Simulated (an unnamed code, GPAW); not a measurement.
# The basis that the transmission of a B chain with a Mg atom bridging one bond needs, part 3 of 3

How well does a B chain with a Mg atom bridging one bond conduct at low bias, and how far do basis and functional move the answer?

GPAW 26.7.0 and the unnamed code; unnamed-code plane waves; Landauer transmission by layers, zero bias (the session's first sound run).

So far, transmission at the Fermi level (one spin): step 2 (plane waves, PBE) 1.99; step 4 (GPAW, dzp, PBE, GPAW) 1.99; step 5 (single-zeta polarised basis, PBE, GPAW) 2.00; step 6 (minimal basis, PBE, GPAW) 2.00; step 7 (LDA in the dzp basis: xc = "LDA") 1.99.

### 11. Mixing 0.25

Level of this step: GPAW LCAO, PAW setups; Landauer transmission from Green's functions with principal layers (ASE), zero bias (GPAW).

Mixing changes the road to self-consistency, not its end. The mixing history changes the road to self-consistency, not its end.

Input file run.py:

```python
import json
import numpy as np
from ase import Atoms
from ase.transport.calculators import TransportCalculator
from gpaw import GPAW, FermiDirac
from gpaw.lcao.tools import get_lcao_hamiltonian
from scipy.linalg import eigh

# The junction with lead layers at both ends, along the third cell vector
device = Atoms(
    ['B', 'B', 'B', 'B', 'B', 'B', 'Mg', 'B', 'B', 'B', 'B', 'B', 'B'],
    positions=[
        [4.50000, 4.50000, 0.77500],
        [4.50000, 4.50000, 2.32500],
        [4.50000, 4.50000, 3.87500],
        [4.50000, 4.50000, 5.42500],
        [4.50000, 4.50000, 6.97500],
        [4.50000, 4.50000, 8.52500],
        [6.52864, 4.50000, 9.40000],
        [4.50000, 4.50000, 10.27500],
        [4.50000, 4.50000, 11.82500],
        [4.50000, 4.50000, 13.37500],
        [4.50000, 4.50000, 14.92500],
        [4.50000, 4.50000, 16.47500],
        [4.50000, 4.50000, 18.02500]],
    cell=[[9.0, 0.0, 0.0], [0.0, 9.0, 0.0], [0.0, 0.0, 18.8]],
    pbc=True)

# One principal layer of the lead: the first 4 atoms of the device
lead = Atoms(
    ['B', 'B', 'B', 'B'],
    positions=[
        [4.50000, 4.50000, 0.77500],
        [4.50000, 4.50000, 2.32500],
        [4.50000, 4.50000, 3.87500],
        [4.50000, 4.50000, 5.42500]],
    cell=[[9.0, 0.0, 0.0], [0.0, 9.0, 0.0], [0.0, 0.0, 6.2]],
    pbc=True)

settings = dict(mode='lcao', basis='dzp', xc='PBE', h=0.2,
                occupations=FermiDirac(0.1), maxiter=250,
                mixer=dict(beta=0.25, nmaxold=5, weight=100.0),
                convergence=dict(density=0.0001))
energies = np.arange(-2, 2 + 1e-9, 0.05)
eta = 0.0001
n1, n2 = 1, 1
# k and -k transmit alike, so half of the mesh across the current serves
mesh = [(i, j) for i in range(n1) for j in range(n2) if (i, j) <= (-i % n1, -j % n2)]
weights = np.array([1 if (i, j) == (-i % n1, -j % n2) else 2 for i, j in mesh]) / (n1 * n2)

# [... helper functions left out ...]
fermi_lead = ground_state(lead, (1, 1, 18), 'lead.txt')
fermi_device = ground_state(device, (1, 1, 4), 'device.txt')
# [... loop over the mesh left out, but for ...]
        # Shift the lead onto the potential of the device's first layer
        shift = ((H[:, 0, 0] - H0[:, 0, 0]) / S0[0, 0]).real.mean()
# [...]
kT = 8.617333e-5 * 200
bias = [0.1, 0.2, 0.5, 1.0, 1.5, 2.0]
# [... integrals and printing left out ...]
```

Started as:

```console
$ OMP_NUM_THREADS=1 OPENBLAS_NUM_THREADS=2 python run.py
```

The log of the run:

```text
basis functions: device 175, principal layer 52
Fermi level: lead -4.8868 eV, device -4.2191 eV; lead shifted by -0.0112 eV
largest coupling past the next layer 9.55e-05 eV, largest misfit of the first layer 0.123 eV
  E-E_F (eV)   T (one spin)  [channel counts left out]
    -2.000    1.8874e-12
    -1.950    5.3208e-13
    -1.900    2.4849e-13
    -1.850    1.4731e-13
    -1.800    1.0663e-13
    -1.750    9.1491e-14
    -1.700    8.9672e-14
    -1.650    9.7942e-14
    -1.600    1.1924e-13
    -1.550    1.6571e-13
    -1.500    2.7237e-13
    -1.450    5.4670e-13
    -1.400    1.3744e-12
    -1.350    4.5062e-12
    -1.300    2.1522e-11
    -1.250    2.2202e-10
[...]
1.650    1.6869e+00
     1.700    1.6889e+00
     1.750    1.6903e+00
     1.800    1.6912e+00
     1.850    1.6918e+00
     1.900    1.6920e+00
     1.950    1.6919e+00
     2.000    1.6916e+00
conductance at 200 K: 1.9914 G0 a cell; thermopower 0.03477 uV/K
current from the zero-bias T(E) at 0.1 V: 15.428 uA
current from the zero-bias T(E) at 0.2 V: 30.847 uA
current from the zero-bias T(E) at 0.5 V: 76.93 uA
current from the zero-bias T(E) at 1.0 V: 150.68 uA
current from the zero-bias T(E) at 1.5 V: 211 uA
current from the zero-bias T(E) at 2.0 V: 257.73 uA
```

Numbers from this step:

| Property | Result |
| --- | --- |
| conductance | 1.991 G₀ |
| largest coupling past the next principal layer | 9.55e-5 eV |
| largest misfit of the first principal layer | 0.1229 eV |
| shift that aligns the lead | -0.01120 eV |
| transmission at the Fermi level (one spin) | 1.992 |

One spin. Transmission, zone mean against energy, zero at the Fermi level:

| energy (eV) | transmission, zone mean |
| --- | --- |
| -2.00 | 1.9e-12 |
| -1.85 | 0 |
| -1.70 | 0 |
| -1.60 | 0 |
| -1.45 | 0 |
| -1.30 | 2.2e-11 |
| -1.15 | 1.4e-9 |
| -1.05 | 5.0e-9 |
| -0.90 | 1.53 |
| -0.75 | 1.87 |
| -0.60 | 1.94 |
| -0.50 | 1.96 |
| -0.35 | 1.98 |
| -0.20 | 1.99 |
| -0.05 | 1.99 |
| 0.00 | 1.99 |
| 0.05 | 1.99 |
| 0.20 | 1.97 |
| 0.35 | 1.90 |
| 0.50 | 1.59 |
| 0.60 | 1.15 |
| 0.75 | 1.10 |
| 0.90 | 1.39 |
| 1.05 | 1.54 |
| 1.15 | 1.60 |
| 1.30 | 1.65 |
| 1.45 | 1.67 |
| 1.60 | 1.68 |
| 1.70 | 1.69 |
| 1.85 | 1.69 |
| 2.00 | 1.69 |

Not self-consistent under bias; the bias window is split evenly. Current through one cell, from the zero-bias transmission against bias:

| bias (V) | current through one cell, from the zero-bias transmission (μA) |
| --- | --- |
| 0.100 | 15.4 |
| 0.200 | 30.8 |
| 0.500 | 76.9 |
| 1.000 | 151 |
| 1.500 | 211 |
| 2.000 | 258 |

Table of transmission of the three most open eigenchannels by energy, zero at the Fermi level:

```csv
energy (eV),channel 1,channel 2,channel 3
-1.000,2.4e-8,1.9e-8,0
-0.800,0.993,0.833,0
-0.600,0.993,0.945,0
-0.400,0.996,0.976,0
-0.200,0.998,0.990,0
0.000,0.996,0.995,0
0.200,0.999,0.976,0
0.400,0.999,0.843,0
0.600,0.999,0.154,0
0.800,0.999,0.209,0
1.000,0.999,0.505,0
1.200,0.998,0.620,0
1.400,0.998,0.667,0
1.600,0.997,0.687,0
1.800,0.996,0.695,0
2.000,0.996,0.695,0
```

The conductance equals that of the dzp run to 0.2 %.

### 12. Outcome

```
conductance                                        : 1.99 G₀
transmission at the Fermi level, mean of the spins : 1.99
thermopower                                        : about 0 (under 1.5 μV/K)
```

**Reading.** In the dzp basis the junction conducts 1.99 G₀ at 200 K, with T = 1.99 a spin at the Fermi level; the sz basis reaches that conductance within 10 %. Plane waves (PBE) give T = 1.99 there. At the Fermi level two eigenchannels carry the current (1.00 and 1.00). Measured against the first run (pw-pbe), the nearest curve is that of pw-low (r.m.s. 0.028) and the farthest that of sz (0.37). Wall time: 72 s (pw-pbe), on a shared host. The geometry was built from estimated bond lengths and not relaxed, so the numbers describe this model structure. An evenly spaced straight chain is an idealisation: free chains tend to dimerise, zigzag or, where a band edge lies near the Fermi level, turn magnetic. The currents use the zero-bias T(E) throughout, which holds only while the bias is small against the distance to the nearest feature. The energy step is wider than the thermal energy, so the conductance and thermopower rest on interpolation of T(E).

[Logs are printed without paths, hosts, clocks, repeated set-up lines and the standing remarks that a program may print on its own settings, such as how far it seeks lower states.]

[Hosts, paths, dates, database ids (printed as entryN), source tags and the programs' standing remarks are cut or masked in the printed files.]
